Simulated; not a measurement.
# One crystal, many levels of theory: GeS (puckered monolayer (GeS type))

Aim: the gap of GeS (puckered monolayer (GeS type)) at several levels of theory on one structure, with the time that each takes.

Method: density functionals, hybrids and G0W0, plane waves, PAW.

### 1. The structure

The cell holds 4 atoms: 2 Ge and 2 S. Its edges and angles: a = 3.970 Å, b = 3.705 Å, c = 28.000 Å, α = 90.0°, β = 90.0°, γ = 90.0°. Vacuum lies along c.

The structure was relaxed with LDA. The runs that relaxed it are not among those shown. The default PAW set here is soft_2. Its files were made with PBE. The Coulomb interaction is cut off across the vacuum.

### 2. LDA on the 6×6×1 mesh

Levels along a band path and on the mesh show where this functional puts the band edges.

This step: DFT, LDA, plane waves, PAW.

Input file input.yaml:

```yaml
crystal:
  lattice:
    - [3.9697421728, 0.0, 0.0]
    - [0.0, 3.7053960299, 0.0]
    - [0.0, 0.0, 28.0]
  atoms:
    - { symbol: Ge, position: [0.0914255249, 0.0, 0.5428873897] }
    - { symbol: S, position: [0.5085744751, 0.5, 0.5407494263] }
    - { symbol: Ge, position: [0.5914255249, 0.5, 0.4571126103] }
    - { symbol: S, position: [0.0085744751, 0.0, 0.4592505737] }
  periodic: [true, true, false]
kpoints:
  mp_grid: { grid: [6, 6, 1] }
  band_path:
    path: [[0, 0, 0], [0.5, 0, 0], [0.5, 0.5, 0], [0, 0.5, 0], [0, 0, 0]]
    npoints: 10
hamiltonian:
  xc: lda
scf:
  occupations: { method: fermi_dirac, width: 0.02 }
  n_extra_bands: 5
output:
  eigenvalues: true
  forces: true
  stress: true
  write_density: true
  write_potential: true
  elf: true
  volumetric_format: npy
```

Started as:

```sh
$ dft run input.yaml --threads 3 --pin off --max-ram 92160MiB --backend cuda --events-out ev --progress --plain --runs-dir out --devices 1 --max-vram 13GiB  # rebuilt from the run's record
```

Numbers of over 12 decimals in the logs are rounded to 6 here.

The log of the run:

```text
scf.n_extra_bands = 5 over 20 filled bands (N_el = 40.0): the run solves 25 bands
GPUs: using 1 of 1 available (devices: 1).
Engine: dft, x86_64-unknown-linux-gnu
Pseudopotentials: kind: paw
Pseudopotential: Ge, paw, valence charge 14, recommended cutoff 420 eV (normal), Ge.paw
Pseudopotential: S, paw, valence charge 6, recommended cutoff 420 eV (normal), S.paw
Functional definition: SPW92
  exchange = slater_x
  correlation = pw_c
device memory: the entry about to start is reckoned to put 2.6 GiB on a device that reports 25.7 GiB free (of which the cap on the GPU budget leaves the run 13.0 GiB)
GPU FFT provider: cuFFT
GPU libraries: cuBLAS 13.8.2, cuFFT 12.4.0, cuSOLVER 12.3.4
Crystal: 4 atoms, lattice volume = 411.865 Å³
Basis set: ecut = 420 eV, 8021 PW (Γ)
Bands: 25, of which v1, the nominal top of the filled ones, is band 20 counted from 1 (19 counted from 0)
Symmetry: 4 space group operations
Space group: Pmn21 (ITA 31), of the structure as read, at distance tolerance 7.4e-5 Å
k-points: 16 of 36 (time reversal used)
Non-local potential: Ge, projectors of the file, l = 0: 2, l = 1: 2, l = 2: 3, l = 3: 1
Non-local potential: S, projectors of the file, l = 0: 2, l = 1: 2, l = 2: 2
PAW form: soft (Blöchl's): semilocal exchange-correlation on the pseudo side does not see the compensation charge
PAW frozen core: Ge, regenerated for the run's functional, and the local potential with it (the file was generated under x = pbe(κ = 0.804, μ = 0.219515), c = pbe(β = 0.066725))
PAW frozen core: S, regenerated for the run's functional, and the local potential with it (the file was generated under x = pbe(κ = 0.804, μ = 0.219515), c = pbe(β = 0.066725))
PAW one-centre angular grid: Ge, 590 points (default); XC on 64 Gauss nodes
PAW one-centre angular grid: S, 110 points (default); XC on 64 Gauss nodes
Initial density: superposition of atomic densities (neutral atoms: chi_scale 0, normalization atom), corrected by the library's trained network
Initial wavefunctions: pseudopotential atomic-orbital guess
GPU buffer pool allocated for 129600 grid points (all kernels)
GPU transforms: local potential and band sums: pruned to the plane-wave sphere, on 27×25×192
Functional: x = slater, c = lda
SCF iter   1: F=—  HF=-10171.246937 eV  |F-HF|=—  |Δ(HF+E_count)|=         —  Δρ=2.77e-3  dr2=6.33e-2  ethr=1.77e-3  ⟨swp⟩=11.4  Hψ=2691  notcnv=0
preconditioner: auto → Resta (q_TF=auto, 1.850 Å⁻¹)  ε∞=1.8  [insulator: Δε(μ)=1.502 eV  Ē_g=9.196 eV  σ=0.020 eV  W_gap=1.00  n_scr=48 (ndim 8)  ℏωp=8.2 eV  f_vac=0.764  D(μ)=0.00/eV (n_scr^D=0)  ε∞_Penn≈1.8  vacuum switching on, ρ_ref=6.1e-3 e/Å³]
SCF iter   2: F=—  HF=-10171.228042 eV  |F-HF|=—  |Δ(HF+E_count)|=   1.89e-2  Δρ=1.19e-3  dr2=4.81e-3  ethr=1.58e-4  ⟨swp⟩=4.0  Hψ=936  notcnv=0  defer=16
SCF iter   3: F=—  HF=-10171.227123 eV  |F-HF|=—  |Δ(HF+E_count)|=   9.19e-4  Δρ=3.92e-4  dr2=7.69e-4  ethr=1.20e-5  ⟨swp⟩=2.3  Hψ=771  notcnv=0  defer=16
SCF iter   4: F=—  HF=-10171.227142 eV  |F-HF|=—  |Δ(HF+E_count)|=   1.88e-5  Δρ=1.16e-4  dr2=7.72e-5  ethr=1.92e-6  ⟨swp⟩=3.6  Hψ=926  notcnv=0  defer=16
SCF iter   5: F=—  HF=-10171.227260 eV  |F-HF|=—  |Δ(HF+E_count)|=   1.18e-4  Δρ=3.63e-5  dr2=7.51e-6  ethr=1.93e-7  ⟨swp⟩=2.8  Hψ=775  notcnv=0  defer=16
SCF iter   6: F=—  HF=-10171.227275 eV  |F-HF|=—  |Δ(HF+E_count)|=   1.53e-5  Δρ=1.14e-5  dr2=9.30e-7  ethr=1.88e-8  ⟨swp⟩=3.5  Hψ=791  notcnv=0  defer=16
SCF iter   7: F=-10171.227277 eV  HF=-10171.227277 eV  |F-HF|=5.10e-8  |Δ(HF+E_count)|=   2.00e-6  Δρ=2.79e-6  dr2=3.87e-8  ethr=2.50e-10  ⟨swp⟩=20.0  Hψ=4504  notcnv=0
SCF 1 converged in 7 iterations: F = -10171.227277 eV  dr2 = 3.87e-8
[...]
device memory: the entry about to start is reckoned to put 2.9 GiB on a device that reports 25.5 GiB free (of which the cap on the GPU budget leaves the run 13.0 GiB)
NSCF: frozen V_eff on 41 k-points
WARN: The output density's exchange-correlation potential varies sharply where the density is thin. Do not read a vacuum level from v_tot or v_xc, or from such a field of the output density. On a cell that repeats whose density bears no net charge and no dipole along the vacuum's axis use v_es (v_loc + v_h of the components); under efield.dipole_correction with no amplitude use v_es + v_field, which holds any externa [...]
SCF converged after 7 iterations
Free energy (F): -10171.227277 eV
Harris-Foulkes:  -10171.227277 eV  (|F-HF|=5.10e-8)
Internal energy: -10171.227277 eV  (E = F + TS)
E sigma→0 (E₀):  -10171.227277 eV
Fermi energy:    -4.055783 eV
--- Per-component energies (eV) ---
  E_band       = -799.412174
  E_kinetic    = 435.047245
  E_local      = -59555.417577  (includes V_loc(G=0)·N_el)
  E_nonlocal   = 893.673871
  E_hartree    = 29178.997403
  E_xc         = -342.583137
  E_vxc        = -304.908204  (∫ρ·V_xc dr)
  E_paw        = -5009.876929  (= ΣΔE_a)
  E_vpaw       = -625.803177  (= ΣTr[D̂ρ^β])
  E_aug_tail   = 0.000589  (compensation charges beyond the density's cutoff)
  E_ewald      = 24224.808209
  E_core_change = 4.123048  (= ΣΔE_core)
  E_smearing   = -0.000000  (= −TS)
  E_closure    = -0.000000  (closes the sum)
  Σ components = -10171.227277   (vs F -10171.227277, Δ=0.00e0)
--- Forces (eV/Å), atoms counted from 1 ---
  atom   1  Ge    -0.00125385     0.00000000     0.00229907
  atom   2  S      0.00125797    -0.00000000    -0.00188151
  atom   3  Ge    -0.00125385     0.00000000    -0.00229907
  atom   4  S      0.00125797    -0.00000000     0.00188151
  max |Σ_I F_I| component: 8.24e-6 eV/Å
--- 2D stress c σ (N/m, compression-positive) ---
        0.014139      -0.000000       0.000000
       -0.000000       0.021853       0.000000
        0.000000       0.000000       0.000000
  P = ½ c Tr σ = 0.0180 N/m
--- Band table (eV; the first three rows and the last of 16) ---
  k-point 0: bands = [... 16 lower, -8.5757, -6.9975, -6.9649, -5.2862, -3.3058, -2.0606, -0.9303 (-0.9303°), -0.5488, ... 1 higher]
  k-point 1: bands = [... 16 lower, -8.3282, -7.0641, -6.2149, -5.4138, -3.1827, -1.7077, -1.2395 (-1.2395°), -1.0604, ... 1 higher]
  k-point 2: bands = [... 16 lower, -7.7583, -6.9350, -5.8447, -5.3426, -3.2582, -2.6115, -2.5019, -1.6874, ... 1 higher]
  k-point 15: bands = [... 16 lower, -9.0570, -9.0570, -6.7780, -6.7780, -1.2561, -1.2561, 0.5800, 0.5800, ... 1 higher]
  ° read free of the cell's end (the report's vacuum.weakly_bound_levels)
```

Wall time 16 s (1 × NVIDIA H100 80GB HBM3 (shared by 6 runs) with 3 threads of AMD EPYC 7R13 (Zen 3), shared host); peak memory 1 GiB.

Reading the cycles: dr2 is the Hartree energy of the density residual (eV), the measure of convergence; HF is the Harris–Foulkes estimate of the energy, which meets the free energy F at convergence.

Numbers from this step:

- filled bands: 20
- gap: 1.173 eV
- valence top at: k = (0.400, 0.000, 0.000)
- conduction bottom at: k = (0.000, 0.400, 0.000)
- least direct gap: 1.364 eV
- cell height: 28.00 Å
- thickness between outer atoms: 2.402 Å
- ionisation potential (top face): 4.680 eV
- electron affinity (top face): 3.507 eV

Over mesh and path the gap is 1.173 eV, from k = (0.400, 0.000, 0.000) to k = (0.000, 0.400, 0.000). The least direct gap found is 1.364 eV, at k = (0.400, 0.000, 0.000). On the 6×6×1 mesh alone the same run gives 1.510 eV, so that mesh misses an edge of LDA: 1.510 − 1.173 = +0.337 eV. The program's warnings for this run: xc potential rough in thin density.

### 3. LDA+SOC on the 6×6×1 mesh

This run has two-component orbitals with spin-orbit coupling.

This step: DFT, LDA with spin-orbit coupling, plane waves, PAW.

input.yaml, as its differences from that of step 2:

```diff
@@ -20,3 +20,6 @@
   occupations: { method: fermi_dirac, width: 0.02 }
-  n_extra_bands: 5
+  n_extra_bands: 10
+magnetization:
+  noncollinear: true
+  spin_orbit: true
 output:
```

The log of the run:

```text
[...]
GPUs: using 1 of 1 available (devices: 1).
[...]
non-collinear run that drives no moment, with spin-orbit: no starting moment large enough to seed its density (crystal.atoms[].spin), no starting occupations that ask for one, no magnetisation constraint and no magnetic field, so the semilocal B_xc is pinned to zero
[...]
GPU FFT provider: cuFFT
GPU libraries: cuBLAS 13.8.2, cuFFT 12.4.0, cuSOLVER 12.3.4
Crystal: 4 atoms, lattice volume = 411.865 Å³
Basis set: ecut = 420 eV, 8021 PW (Γ)
Bands: 50, of which v1, the nominal top of the filled ones, is band 40 counted from 1 (39 counted from 0)
Symmetry: 4 space group operations + 4 with time reversal
[...]
k-points: 16 of 36 (time reversal used)
Projection manifold: j_resolved (fully-relativistic pseudo-atomic orbitals)
[...]
atom   2  S     -0.00038479     0.00000000    -0.00292322
  atom   3  Ge     0.00038267     0.00000000    -0.00081676
  atom   4  S     -0.00038479     0.00000000     0.00292322
  max |Σ_I F_I| component: 4.25e-6 eV/Å
--- 2D stress c σ (N/m, compression-positive) ---
        0.011408      -0.000000       0.000000
       -0.000000       0.015871       0.000000
        0.000000       0.000000       0.000000
  P = ½ c Tr σ = 0.0136 N/m
--- Band table (eV; the first three rows and the last of 16) ---
  k-point 0: bands = [... 36 lower, -6.9401, -6.9401, -5.2860, -5.2860, -3.3095, -3.3095, -2.0621, -2.0621, ... 6 higher]
  k-point 1: bands = [... 36 lower, -6.2495, -6.1850, -5.4160, -5.4099, -3.1881, -3.1872, -1.7694, -1.6485 (-1.6485°), ... 6 higher]
  k-point 2: bands = [... 36 lower, -5.8534, -5.8403, -5.3560, -5.3286, -3.2916, -3.2411, -2.6425, -2.6154, ... 6 higher]
  k-point 15: bands = [... 36 lower, -6.7937, -6.7937, -6.7637, -6.7637, -1.2673, -1.2673, -1.2521, -1.2521, ... 6 higher]
  ° read free of the cell's end (the report's vacuum.weakly_bound_levels)
[key lines of the parts left out:]
SCF converged after 8 iterations
Magnetization: |M| = 0.0000 μB,  M = (+0.0000, +0.0000, +0.0000) μB
Free energy (F): -10171.415296 eV
Fermi energy:    -4.059414 eV
```

It took 13 s on 1 × NVIDIA H100 80GB HBM3 (shared by 6 runs) with 3 threads; peak memory 1.7 GiB.

This step gave:

| Quantity | Value |
| --- | --- |
| filled bands | 40 |
| gap | 1.137 eV |
| valence top at | k = (0.400, 0.000, 0.000) |
| conduction bottom at | k = (0.000, 0.400, 0.000) |
| least direct gap | 1.356 eV |
| cell height | 28.00 Å |
| thickness between outer atoms | 2.402 Å |
| ionisation potential (top face) | 4.680 eV |
| electron affinity (top face) | 3.544 eV |

Over mesh and path the gap is 1.137 eV, from k = (0.400, 0.000, 0.000) to k = (0.000, 0.400, 0.000). The least direct gap found is 1.356 eV, at k = (0.400, 0.000, 0.000). On the 6×6×1 mesh alone the same run gives 1.506 eV, so that mesh misses an edge of LDA+SOC: 1.506 − 1.137 = +0.369 eV. LDA+SOC against LDA: 1.137 − 1.173 = −0.036 eV, with the same mesh, set of files (read in its fully relativistic form for the spin-orbit run) and cutoff, and both edges at the same k points. The program's warnings for this run: xc potential rough in thin density.

### 4. HSE06 on the 6×6×1 mesh

HSE06 mixes in a quarter of exact exchange at short range.

This step: DFT, HSE06, plane waves, PAW.

Input file input.yaml:

```yaml
crystal:
  lattice:
    - [3.9697421728, 0.0, 0.0]
    - [0.0, 3.7053960299, 0.0]
    - [0.0, 0.0, 28.0]
  atoms:
    - { symbol: Ge, position: [0.0914255249, 0.0, 0.5428873897] }
    - { symbol: S, position: [0.5085744751, 0.5, 0.5407494263] }
    - { symbol: Ge, position: [0.5914255249, 0.5, 0.4571126103] }
    - { symbol: S, position: [0.0085744751, 0.0, 0.4592505737] }
  periodic: [true, true, false]
kpoints:
  mp_grid: { grid: [6, 6, 1] }
  band_path:
    path:
      - [0.0, 0.0, 0.0]
      - [0.5, 0.0, 0.0]
      - [0.5, 0.5, 0.0]
      - [0.0, 0.5, 0.0]
      - [0.4, 0.0, 0.0]
      - [0.0, 0.4, 0.0]
    npoints: 1
hamiltonian:
  xc: hse06
scf:
  occupations: { method: fixed }
  n_extra_bands: 5
  convergence: { dr2_threshold: 1.0e-10 }
output:
  eigenvalues: true
```

The log of the run:

```text
[...]
GPUs: using 1 of 1 available (devices: 1).
[...]
davidson cushion auto → on  (no smearing: the cushion is to keep the highest requested band from converging to the state above it; pin scf.eigensolver.cushion to override)
[...]
GPU FFT provider: cuFFT
GPU libraries: cuBLAS 13.8.2, cuFFT 12.4.0, cuSOLVER 12.3.4
Crystal: 4 atoms, lattice volume = 411.865 Å³
Basis set: ecut = 420 eV, 8021 PW (Γ)
[...]
k-point 0: bands = [... 16 lower, -9.1992, -7.4439, -7.4392, -5.5479, -2.7676, -1.4877, -0.4023, -0.1145, ... 1 higher]
  k-point 1: bands = [... 16 lower, -8.8762, -7.5687, -6.4700, -5.6886, -2.6087, -1.0110, -0.5698, -0.3473, ... 1 higher]
  k-point 2: bands = [... 16 lower, -8.2773, -7.4526, -6.0732, -5.4825, -2.6876, -1.9829, -1.8764, -0.9973, ... 1 higher]
  k-point 15: bands = [... 16 lower, -9.6854, -9.6854, -7.2053, -7.2053, -0.5516, -0.5516, 1.2656, 1.2656, ... 1 higher]
  the weakly bound empty levels are not read free of the cell's end (exact_exchange)
[key lines of the parts left out:]
Free energy (F): -10397.426081 eV
Fermi energy:    -4.884607 eV
```

It took 42 s on 1 × NVIDIA H100 80GB HBM3 (shared by 6 runs) with 3 threads; peak memory 1.7 GiB; 55 s of CPU time.

Numbers from this step:

```
gap                             : 1.771 eV
valence top at                  : k = (0.400, 0.000, 0.000)
conduction bottom at            : k = (0.000, 0.400, 0.000)
least direct gap                : 1.962 eV
ionisation potential (top face) : 4.723 eV
electron affinity (top face)    : 2.952 eV
exact-exchange fraction         : 0.25
```

Over mesh and listed points the gap is 1.771 eV, from k = (0.400, 0.000, 0.000) to k = (0.000, 0.400, 0.000). The least direct gap found is 1.962 eV, at k = (0.400, 0.000, 0.000). On the 6×6×1 mesh alone the same run gives 2.117 eV, so that mesh misses an edge of HSE06: 2.117 − 1.771 = +0.346 eV. HSE06 against LDA: 1.771 − 1.173 = +0.598 eV, with the same mesh, files and cutoff, and both edges at the same k points.

### 5. PBE0 on the 6×6×1 mesh

PBE0 mixes in a quarter of exact exchange at all distances.

This step: DFT, PBE0, plane waves, PAW.

input.yaml, as its differences from that of step 4:

```diff
@@ -23,3 +23,3 @@
 hamiltonian:
-  xc: hse06
+  xc: pbe0
 scf:
@@ -27,3 +27,2 @@
   n_extra_bands: 5
-  convergence: { dr2_threshold: 1.0e-10 }
 output:
```

The log of the run:

```text
[...]
GPUs: using 1 of 1 available (devices: 1).
[...]
GPU FFT provider: cuFFT
GPU libraries: cuBLAS 13.8.2, cuFFT 12.4.0, cuSOLVER 12.3.4
Crystal: 4 atoms, lattice volume = 411.865 Å³
Basis set: ecut = 420 eV, 8021 PW (Γ)
Bands: 25, of which v1, the nominal top of the filled ones, is band 20 counted from 1 (19 counted from 0)
Symmetry: 4 space group operations
[...]
k-points: 16 of 36 (time reversal used)
[...]
k-point 0: bands = [... 16 lower, -9.5897, -7.8287, -7.8122, -5.9125, -2.4197, -1.1324, -0.1800, 0.2265, ... 1 higher]
  k-point 1: bands = [... 16 lower, -9.2701, -7.9419, -6.8294, -6.0548, -2.2583, -0.6517, -0.1997, -0.0138, ... 1 higher]
  k-point 2: bands = [... 16 lower, -8.6596, -7.8130, -6.4387, -5.8091, -2.3615, -1.6266, -1.5400, -0.6360, ... 1 higher]
  k-point 15: bands = [... 16 lower, -10.0890, -10.0890, -7.5859, -7.5859, -0.1840, -0.1840, 1.6323, 1.6323, ... 1 higher]
  the weakly bound empty levels are not read free of the cell's end (exact_exchange)
[key lines of the parts left out:]
Free energy (F): -10397.793359 eV
Fermi energy:    -5.193594 eV
```

Wall time 35 s (1 × NVIDIA H100 80GB HBM3 (shared by 6 runs) with 3 threads); peak memory 1.7 GiB; 45 s of CPU time.

This step gave:

| Property | Result |
| --- | --- |
| gap | 2.365 eV |
| valence top at | k = (0.400, 0.000, 0.000) |
| conduction bottom at | k = (0.000, 0.400, 0.000) |
| least direct gap | 2.537 eV |
| ionisation potential (top face) | 5.008 eV |
| electron affinity (top face) | 2.643 eV |
| exact-exchange fraction | 0.25 |

Over mesh and listed points the gap is 2.365 eV, from k = (0.400, 0.000, 0.000) to k = (0.000, 0.400, 0.000). The least direct gap found is 2.537 eV, at k = (0.400, 0.000, 0.000). On the 6×6×1 mesh alone the same run gives 2.774 eV, so that mesh misses an edge of PBE0: 2.774 − 2.365 = +0.409 eV. PBE0 against HSE06: 2.365 − 1.771 = +0.594 eV, with the same mesh, files and cutoff, and both edges at the same k points.

### 6. G0W0@LDA, 6×6×1 mesh, 1078 empty bands, screening to 110 eV

G0W0 replaces the xc potential by a self-energy built once from the orbitals of the start. Levels are corrected in the window of bands that the input names, at points of the mesh.

This step: G0W0 on LDA, plane waves, PAW.

Input file input.yaml:

```yaml
crystal:
  lattice:
    - [3.9697421728, 0.0, 0.0]
    - [0.0, 3.7053960299, 0.0]
    - [0.0, 0.0, 28.0]
  atoms:
    - { symbol: Ge, position: [0.0914255249, 0.0, 0.5428873897] }
    - { symbol: S, position: [0.5085744751, 0.5, 0.5407494263] }
    - { symbol: Ge, position: [0.5914255249, 0.5, 0.4571126103] }
    - { symbol: S, position: [0.0085744751, 0.0, 0.4592505737] }
  periodic: [true, true, false]
kpoints:
  mp_grid: { grid: [6, 6, 1] }
hamiltonian:
  xc: lda
scf:
  occupations: { method: fixed }
  convergence: { dr2_threshold: 1.0e-10 }
gw:
  n_empty_bands: 1078
  ecut_chi: 110.0
  qp_bands: [v2, c2]
  qp_kpoints: band_edges
  screening: { model: contour_deformation }
```

The log of the run:

```text
GPUs: using 1 of 1 available (devices: 1).
[...]
GPU FFT provider: cuFFT
GPU libraries: cuBLAS 13.8.2, cuFFT 12.4.0, cuSOLVER 12.3.4
Crystal: 4 atoms, lattice volume = 411.865 Å³
Basis set: ecut = 420 eV, 8021 PW (Γ)
Bands: 24, of which v1, the nominal top of the filled ones, is band 20 counted from 1 (19 counted from 0)
Symmetry: 4 space group operations
[...]
k-points: 16 of 36 (time reversal used)
[...]
1    22     -1.7074    -8.9363    -4.2426   -13.7761  0.7162    -1.0938    -1.1103  root
[...]
12    19     -5.1926   -15.1189     0.2154   -14.6482  0.7269    -5.4495    -5.4479  root
    12    20     -5.1926   -15.1189     0.2154   -14.6482  0.7269    -5.4495    -5.4479  root
    12    21     -2.8318   -10.2944    -3.2866   -14.0746  0.7332    -2.3312    -2.3382  root
    12    22     -2.8318   -10.2944    -3.2866   -14.0746  0.7332    -2.3312    -2.3382  root
[key lines of the parts left out:]
SCF converged after 10 iterations
Free energy (F): -10171.227277 eV
Fermi energy:    -4.815889 eV
```

Wall time 3.3 min (1 × NVIDIA H100 80GB HBM3 (shared by 6 runs) with 3 threads); peak memory 6.2 GiB; 5.5 min of CPU time.

Numbers from this step:

| Property | Result |
| --- | --- |
| bands summed | 1098 |
| plane waves in the screening matrix | 1103 |
| G0W0 gap over the corrected points | 2.218 eV |
| k of the valence top | 0.3333, 0, 0 |
| k of the conduction bottom | 0, 0, 0 |
| starting gap on the mesh | 1.510 eV |
| Z at the valence top | 0.7232 |
| Z at the conduction bottom | 0.7499 |
| least direct G0W0 gap over the corrected points | 2.495 eV |

Over 10 of 16 irreducible mesh points the G0W0 gap is 2.218 eV, from k = (0.333, 0.000, 0.000) to k = Γ. The LDA gap of this run on the mesh is 1.510 eV. The two states that bound the G0W0 gap lie that far apart at the start, so the correction of the gap is 2.218 − 1.510 = +0.708 eV.

(Continued in part 2 of 2.)

[Paths, hosts, dates, memory and timing lines, banners, echoed tables and standing remarks are left out of the program output.]

[Logs are printed without paths, hosts, clocks, repeated set-up lines and the standing remarks that a program may print on its own settings, such as how far it seeks lower states.]

[Runs of the session that timed out or met a known fault of the program may be left out.]

[Cells called generated may have been cut or substituted from an entry of the Crystallography Open Database or the Materials Project.]

[Hosts, paths, dates, database ids (printed as entryN), source tags and the programs' standing remarks are cut or masked in the printed files.]
